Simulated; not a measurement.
Computed results, one entry a study.

```cif
data_bisb
_symmetry_space_group_name_H-M 'P6_3/mmc'
_symmetry_Int_Tables_number 194
_cell_length_a 4.2839
_cell_length_b 4.2839
_cell_length_c 7.8863
_cell_angle_alpha 90.000
_cell_angle_beta 90.000
_cell_angle_gamma 120.000
_cell_volume 125.34
loop_
_atom_site_label
_atom_site_type_symbol
_atom_site_symmetry_multiplicity
_atom_site_Wyckoff_symbol
_atom_site_fract_x
_atom_site_fract_y
_atom_site_fract_z
_atom_site_occupancy
Sb1 Sb 2 a 0.00000 0.00000 0.00000 1
Bi1 Bi 2 c 0.33333 0.66667 0.25000 1
_calc_subject 'Lattice dynamics of BiSb (model cell, started as NiAs type)'
_calc_method 'DFT PBEsol, scalar-relativistic, plane waves, PAW'
_calc_program 'unnamed code'
_calc_settings_of_one_run 'cutoff 420 eV, 12×12×6 k-mesh, 2×2×1 q-mesh, Methfessel-Paxton occupations, smearing width 0.15 eV'
_calc_cost '2 runs, 13 min in all on 4 threads of Arm Neoverse N1, shared host (the runs of this entry)'
_calc_notes 'The structure was built from a prototype and need not be the compound’s stable phase. The program’s warnings: vibrations at or below zero. The q mesh is too sparse to interpolate, so only the solved wavevectors are given. With no gap, or one that is small against the smearing, the frequencies hang on the k mesh and the smearing, most of all near Kohn anomalies. Spin-orbit coupling is left out, which can matter for the heavy elements here. The starting cell was built on a prototype and not taken from a measurement, so the phase need not exist. These are harmonic frequencies at zero temperature: anharmonic shifts, linewidths and thermal expansion are left out.'
_calc_space_group_within_0p01_a 'P6_3/mmc'
_calc_volume_per_atom '31.3 Å³'
_calc_electronic_character 'no gap on this mesh'
_calc_highest_optical_mode_at_the_zone_centre_no_lo_to_term '125 cm⁻¹'
_calc_lowest_optical_zone_centre_mode '-85.1 cm⁻¹'
_calc_lowest_mode_on_the_q_mesh_acoustic_modes_at_gamma_apart '-85.1 cm⁻¹'
_calc_imaginary_modes_on_the_2x2x1_q_mesh 'yes'
```

[Logs are printed without paths, hosts, clocks, repeated set-up lines and the standing remarks that a program may print on its own settings, such as how far it seeks lower states.]

[Hosts, paths, dates, database ids (printed as entryN), source tags and the programs' standing remarks are cut or masked in the printed files.]
